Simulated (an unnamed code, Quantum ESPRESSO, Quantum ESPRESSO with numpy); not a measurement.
# Quantum ESPRESSO and the unnamed code on the carriers of LaScSe3 (invented, perovskite type), part 3 of 5

How far can the band-edge numbers of LaScSe3 (invented, perovskite type) be trusted? Compute them twice, with different programs.

Quantum ESPRESSO 7.5 and the unnamed code; DFT PBE, scalar-relativistic, plane waves, GBRV ultrasoft pseudopotentials (the session's first sound run).

So far. Step 2 (Ground state, Quantum ESPRESSO): At this level the gap is 0.73 eV on the k-mesh of the self-consistent run, which can miss the band edges.

### Step 4. Effective masses, Quantum ESPRESSO

Central differences along 13 directions give the curvature at each extremum. Two step lengths are used, which the caption names.

Input file bands.in:

```
 &control
  verbosity = 'high'
    calculation='bands',
    prefix='x',
    outdir='./tmp',
    pseudo_dir='./pseudo',
 /
 &system
  nbnd = 31
    ibrav=0,
    nat=5,
    ntyp=3,
    ecutwfc=40.0,
    ecutrho=240.0,
    occupations='fixed',
 /
 &electrons
  diago_full_acc = .true.
  diago_thr_init = 1.0d-9
    conv_thr=1.0d-12,
    mixing_beta=0.7,
    electron_maxstep=100,
 /
ATOMIC_SPECIES
 La    138.9055  La.upf
 Sc     44.9559  Sc.upf
 Se     78.9710  Se.upf
CELL_PARAMETERS angstrom
     5.116655053    0.000000000    0.000000000
     0.000000000    5.116655053    0.000000000
     0.000000000    0.000000000    5.116655053
ATOMIC_POSITIONS crystal
 La     0.000000000   0.000000000   0.000000000
 Sc     0.500000000   0.500000000   0.500000000
 Se     0.500000000   0.500000000   0.000000000
 Se     0.500000000   0.000000000   0.500000000
 Se     0.000000000   0.500000000   0.500000000
K_POINTS crystal
 159
   0.000000000  0.000000000  0.000000000 1
   0.006514728  0.000000000  0.000000000 1
   0.000000000  0.006514728  0.000000000 1
   0.000000000  0.000000000  0.006514728 1
   0.004606608  0.004606608  0.000000000 1
   0.004606608 -0.004606608  0.000000000 1
   0.004606608  0.000000000  0.004606608 1
   0.004606608  0.000000000 -0.004606608 1
      [... 151 more points cut here ...]
```

Started as:

```sh
> OMP_NUM_THREADS=1 mpirun -n 4 pw.x -nk 4 -in bands.in > bands.out
```

Log:

```text
[banner, memory and clock lines left out]
Program PWSCF v.7.5

     Atomic positions and unit cell read from directory:
     ./tmp/x.save/

     Message from routine setup:
     using ibrav=0 with symmetry is DISCOURAGED, use correct ibrav instead

     G-vector sticks info

     bravais-lattice index     =            0
     lattice parameter (alat)  =       9.6691  a.u.
     unit-cell volume          =     903.9721 (a.u.)^3
     number of atoms/cell      =            5
     number of atomic types    =            3
     number of electrons       =        40.00
     number of Kohn-Sham states=           31
     kinetic-energy cutoff     =      40.0000  Ry
     charge density cutoff     =     240.0000  Ry
     Exchange-correlation= SLA  PW   PBE  PBE
                           (   1   4   3   4   0   0   0)

     celldm(1)=   9.669077  celldm(2)=   0.000000  celldm(3)=   0.000000
     celldm(4)=   0.000000  celldm(5)=   0.000000  celldm(6)=   0.000000

     crystal axes: (cart. coord. in units of alat)
               a(1) = (   1.000000   0.000000   0.000000 )
               a(2) = (   0.000000   1.000000   0.000000 )
               a(3) = (   0.000000   0.000000   1.000000 )

     reciprocal axes: (cart. coord. in units 2 pi/alat)
               b(1) = (  1.000000  0.000000  0.000000 )
               b(2) = (  0.000000  1.000000  0.000000 )
               b(3) = (  0.000000  0.000000  1.000000 )

     PseudoPot. # 1 for La read from file:
     ./pseudo/La.upf
     Pseudo is Ultrasoft + core correction, Zval = 11.0
     Using radial grid of  995 points,  8 beta functions with:
                l(1) =   0
                l(2) =   0
                l(3) =   1
                l(4) =   1
                l(5) =   2
                l(6) =   2
                l(7) =   3
                l(8) =   3
     Q(r) pseudized with  8 coefficients,  rinner =    1.700   1.700   1.700
                                                       1.700   1.700   1.700
                                                       1.700

     PseudoPot. # 2 for Sc read from file:
     ./pseudo/Sc.upf
     Pseudo is Ultrasoft + core correction, Zval = 11.0
     Using radial grid of  849 points,  6 beta functions with:
                l(1) =   0
                l(2) =   0
                l(3) =   1
                l(4) =   1
                l(5) =   2
                l(6) =   2
     Q(r) pseudized with  6 coefficients,  rinner =    1.200   1.200   1.200
                                                       1.200   1.200

     PseudoPot. # 3 for Se read from file:
     ./pseudo/Se.upf
     Pseudo is Ultrasoft + core correction, Zval =  6.0
     Using radial grid of  877 points,  6 beta functions with:
                l(1) =   0
                l(2) =   0
                l(3) =   1
                l(4) =   1
                l(5) =   2
                l(6) =   2
     Q(r) pseudized with  8 coefficients,  rinner =    1.300   1.300   1.300
                                                       1.300   1.300

     atomic species   valence    mass     pseudopotential
     La               11.00   138.90550     La( 1.00)
     Sc               11.00    44.95590     Sc( 1.00)
     Se                6.00    78.97100     Se( 1.00)

     48 Sym. Ops., with inversion, found

   Cartesian axes

     site n.     atom                  positions (alat units)
         1        La     tau(   1) = (   0.0000000   0.0000000   0.0000000  )
         2        Sc     tau(   2) = (   0.5000000   0.5000000   0.5000000  )
         3        Se     tau(   3) = (   0.5000000   0.5000000   0.0000000  )
         4        Se     tau(   4) = (   0.5000000   0.0000000   0.5000000  )
         5        Se     tau(   5) = (   0.0000000   0.5000000   0.5000000  )

   Crystallographic axes

     site n.     atom                  positions (cryst. coord.)
         1        La     tau(   1) = (  0.0000000  0.0000000  0.0000000  )
         2        Sc     tau(   2) = (  0.5000000  0.5000000  0.5000000  )
         3        Se     tau(   3) = (  0.5000000  0.5000000  0.0000000  )
         4        Se     tau(   4) = (  0.5000000  0.0000000  0.5000000  )
         5        Se     tau(   5) = (  0.0000000  0.5000000  0.5000000  )

     number of k points=   159
                       cart. coord. in units 2pi/alat
        k(    1) = (   0.0000000   0.0000000   0.0000000), wk =   0.0125786
        k(    2) = (   0.0065147   0.0000000   0.0000000), wk =   0.0125786
        k(    3) = (   0.0000000   0.0065147   0.0000000), wk =   0.0125786
        k(    4) = (   0.0000000   0.0000000   0.0065147), wk =   0.0125786
        k(    5) = (   0.0046066   0.0046066   0.0000000), wk =   0.0125786
        k(    6) = (   0.0046066  -0.0046066   0.0000000), wk =   0.0125786
        [...]

                       cryst. coord.
        k(    1) = (   0.0000000   0.0000000   0.0000000), wk =   0.0125786
        k(    2) = (   0.0065147   0.0000000   0.0000000), wk =   0.0125786
        k(    3) = (   0.0000000   0.0065147   0.0000000), wk =   0.0125786
        k(    4) = (   0.0000000   0.0000000   0.0065147), wk =   0.0125786
        k(    5) = (   0.0046066   0.0046066   0.0000000), wk =   0.0125786
        k(    6) = (   0.0046066  -0.0046066   0.0000000), wk =   0.0125786
        [...]

     Dense  grid:    56667 G-vectors     FFT dimensions: (  48,  48,  48)

     Smooth grid:    31031 G-vectors     FFT dimensions: (  40,  40,  40)

     The potential is recalculated from file :
     ./tmp/x.save/charge-density

     negative rho (up, down):  4.524E-02 0.000E+00
     Starting wfcs are   45 randomized atomic wfcs

     Band Structure Calculation
     Davidson diagonalization with overlap

     Computing kpt #:     1  of    40 on this pool

     Computing kpt #:     2  of    40 on this pool

     Computing kpt #:     3  of    40 on this pool

     Computing kpt #:     4  of    40 on this pool

     Computing kpt #:     5  of    40 on this pool

     Computing kpt #:     6  of    40 on this pool

     Computing kpt #:     7  of    40 on this pool

     Computing kpt #:     8  of    40 on this pool

     Computing kpt #:     9  of    40 on this pool

     Computing kpt #:    10  of    40 on this pool

     Computing kpt #:    11  of    40 on this pool

     Computing kpt #:    12  of    40 on this pool

     Computing kpt #:    13  of    40 on this pool

     Computing kpt #:    14  of    40 on this pool

     Computing kpt #:    15  of    40 on this pool

     Computing kpt #:    16  of    40 on this pool

[...]
c_bands:  2 eigenvalues not converged

[...]
c_bands:  2 eigenvalues not converged

[...]
Computing kpt #:    33  of    40 on this pool

     Computing kpt #:    34  of    40 on this pool

     Computing kpt #:    35  of    40 on this pool

     Computing kpt #:    36  of    40 on this pool

     Computing kpt #:    37  of    40 on this pool

     Computing kpt #:    38  of    40 on this pool

     Computing kpt #:    39  of    40 on this pool

     Computing kpt #:    40  of    40 on this pool

     ethr =  1.00E-09,  avg # of iterations = 79.2

     End of band structure calculation

          k = 0.0000 0.0000 0.0000 (  3887 PWs)   bands (ev):

   -41.1269 -26.0525 -19.8166 -19.8166 -19.8166  -9.5371  -9.5371  -9.5371
    -5.0759  -3.8127  -3.8127   4.5387   4.5387   4.5387   6.6929   6.6929
     6.6929   7.8936   7.8936   7.8936   8.7497   8.7497   8.7497   8.8458
     8.8458   9.0932   9.1638   9.1638   9.1638   9.3053   9.3053

          k = 0.0065 0.0000 0.0000 (  3887 PWs)   bands (ev):

   -41.1269 -26.0525 -19.8166 -19.8166 -19.8166  -9.5371  -9.5371  -9.5371
    -5.0757  -3.8127  -3.8126   4.5386   4.5388   4.5388   6.6922   6.6923
     6.6923   7.8920   7.8931   7.8931   8.7498   8.7507   8.7507   8.8461
     8.8464   9.0933   9.1638   9.1638   9.1638   9.3055   9.3057

          k = 0.0000 0.0065 0.0000 (  3887 PWs)   bands (ev):

   -41.1269 -26.0525 -19.8166 -19.8166 -19.8166  -9.5371  -9.5371  -9.5371
    -5.0757  -3.8127  -3.8126   4.5386   4.5388   4.5388   6.6922   6.6923
     6.6923   7.8920   7.8931   7.8931   8.7498   8.7507   8.7507   8.8461
     8.8464   9.0933   9.1638   9.1638   9.1638   9.3055   9.3055

          k = 0.0000 0.0000 0.0065 (  3887 PWs)   bands (ev):

   -41.1269 -26.0525 -19.8166 -19.8166 -19.8166  -9.5371  -9.5371  -9.5371
    -5.0757  -3.8127  -3.8126   4.5386   4.5388   4.5388   6.6922   6.6923
     6.6923   7.8920   7.8931   7.8931   8.7498   8.7507   8.7507   8.8461
     8.8464   9.0933   9.1638   9.1638   9.1638   9.3055   9.3056

     [... levels at further points cut ...]
          k = 0.0141-0.0141-0.0141 (  3887 PWs)   bands (ev):

   -41.1269 -26.0525 -19.8166 -19.8166 -19.8166  -9.5372  -9.5372  -9.5372
    -5.0737  -3.8128  -3.8128   4.5335   4.5409   4.5409   6.6785   6.6785
     6.6950   7.8701   7.8865   7.8865   8.7578   8.7594   8.7594   8.8518
     8.8518   9.0939   9.1633   9.1644   9.1644   9.3053   9.3118

     XML data file, pseudopotentials, collected wavefunctions
```

Numbers from this step:

- gap: 0.7274 eV
- least direct gap at the extrema: 0.8561 eV

Principal masses from central differences at 0.008 and 0.03 1/Å; none where several bands meet, where no mass tensor could be fitted or where the gap at the point is too small for a parabola; 0.04 and 0.08 1/Å away from Γ, extrapolated to zero step, since the plane-wave count jumps with k. Band extrema:

```csv
band,point,k1,k2,k3,valleys in the zone,degeneracy,E - E_VBM (eV),direct gap there (eV),m1 (m_e),m2 (m_e),m3 (m_e),DOS mass of one valley (m_e),conductivity mass (m_e),non-parabolicity (1/eV)
conduction,Γ,0,0,0,1,3,0.7274,0.8561,-,-,-,-,-,-
valence,R,0.5,0.5,0.5,1,3,0,1.044,-,-,-,-,-,-
valence,Γ,0,0,0,1,3,-0.1287,0.8561,-,-,-,-,-,-
```

Cartesian directions of the cell. Directional masses, by row:

```csv
band,point,branch from the edge,offset from the edge (eV),m along 100 (m_e),m along 010 (m_e),m along 001 (m_e),m along 110 (m_e),m along 101 (m_e),m along 011 (m_e),m along 111 (m_e)
conduction,Γ,1,0,2.77,2.77,2.77,0.53,0.53,0.53,0.418
conduction,Γ,2,0,0.251,0.251,0.251,0.405,0.405,0.405,0.337
conduction,Γ,3,0,0.251,0.251,0.251,0.252,0.252,0.252,0.337
valence,R,1,0,4.84,4.84,4.84,1.29,1.29,1.29,1.04
valence,R,2,0,0.291,0.291,0.291,0.348,0.348,0.348,0.326
valence,R,3,0,0.291,0.291,0.291,0.291,0.291,0.291,0.326
valence,Γ,1,0,0.467,0.467,0.467,0.478,0.478,0.478,0.474
valence,Γ,2,0,0.467,0.467,0.467,0.466,0.466,0.466,0.474
valence,Γ,3,0,0.146,0.146,0.146,0.145,0.145,0.145,0.144
```

The refined gap is 0.727 eV, within a few meV of the value on the ground-state mesh. The valence top is threefold here, which spin–orbit coupling would split.

### Step 5. Transport from the interpolated bands, Quantum ESPRESSO

Boltzmann transport with one relaxation time: doping only moves the chemical potential, and τ drops out of the Seebeck and Hall coefficients.

This step: DFT PBE, scalar-relativistic, plane waves, GBRV ultrasoft pseudopotentials (Quantum ESPRESSO with numpy post-processing).

Numbers from this step:

- hole density-of-states mass at 300 K: 2.22 m_e, all valleys
- electron density-of-states mass at 300 K: 1.58 m_e, all valleys; rough where light
- gap used: 0.7274 eV

Mean of the diagonal. Table of Seebeck coefficient by n-type doping:

```csv
n-type doping (cm^-3),300 K (μV/K),600 K (μV/K),900 K (μV/K)
1.0e17,-739,228,424
1.0e18,-541,-482,415
3.0e18,-447,-584,390
1.0e19,-344,-510,265
3.0e19,-254,-419,-111
1.0e20,-166,-320,-366
3.0e20,-112,-236,-
1.0e21,-71.9,-,-
```

Mean of the diagonal. Seebeck coefficient against p-type doping:

```csv
p-type doping (cm^-3),300 K (μV/K),600 K (μV/K),900 K (μV/K)
1.0e17,798,442,426
1.0e18,600,655,434
3.0e18,505,600,449
1.0e19,402,502,471
3.0e19,310,409,445
1.0e20,214,308,358
3.0e20,140,220,268
1.0e21,77.2,133,174
```

The hot, lightly doped rows show conduction by both carriers. Its onset is set by the gap, which a semilocal level does not get right.

Settings: bands on 10×10×10 points, 416 star functions (5 a point), sums on 70×70×70; no shift of the gap.

### Step 6. Deformation potentials, Quantum ESPRESSO

Levels of different cells share no zero. Differences between bands need none; single edges are taken against the potential at the nuclei and a deep semicore band.

This step gave:

* bulk modulus: 62.8 GPa
* conduction volume potential: 4.951 eV, from the deepest semicore band
* valence volume potential: 3.315 eV, from the deepest semicore band
* C11: 127.6 GPa
* C12: 30.2 GPa
* C44: 17.8 GPa
* effective acoustic potentials: 4.95 eV, electrons, as the scattering model takes them: the volume part, with a shear part where a uniaxial potential or b and d were obtained; below cubic symmetry the r.m.s. over the strain directions that were run, each counted once
* volume deformation potential of the gap: 1.636 eV, dE_gap/dlnV
* pressure coefficient of the gap: -26 meV/GPa

Central differences at +-0.01; hydro per unit volume strain; trig: xy = yz = xz; mean over a degenerate set; potential at the nuclei: smooth potential under a Gaussian of 0.2 Å, mean over atoms; neither reference gives absolute potentials. Deformation, by row:

```csv
strain,band,point,kx (Å⁻¹),ky (Å⁻¹),kz (Å⁻¹),"dE/d(strain), from the electrostatic potential at the nuclei (eV)",the same from the deepest semicore band (eV),lowest branch less the mean (eV),highest branch less the mean (eV)
hydro,conduction,Γ,0,0,0,2.589,4.951,0,0
hydro,valence,R,-0.614,-0.614,-0.614,0.953,3.315,0,0
zz,conduction,Γ,0,0,0,2.587,4.952,-0.631,1.262
zz,valence,R,-0.614,-0.614,-0.614,0.955,3.32,-2.256,4.511
trig,conduction,Γ,0,0,0,0.645,0.642,-3.689,7.378
trig,valence,R,-0.614,-0.614,-0.614,-0.004,-0.007,-5.159,2.579
```

One per cent more volume, by uniform scaling, moves the gap of 0.73 eV by +16 meV.

[end of part 3 of 5]

[Launcher and loader lines and one remark on files are left out of these logs.]

[Logs are printed without paths, hosts, clocks, repeated set-up lines and the standing remarks that a program may print on its own settings, such as how far it seeks lower states.]

[Hosts, paths, dates, database ids (printed as entryN), source tags and the programs' standing remarks are cut or masked in the printed files.]
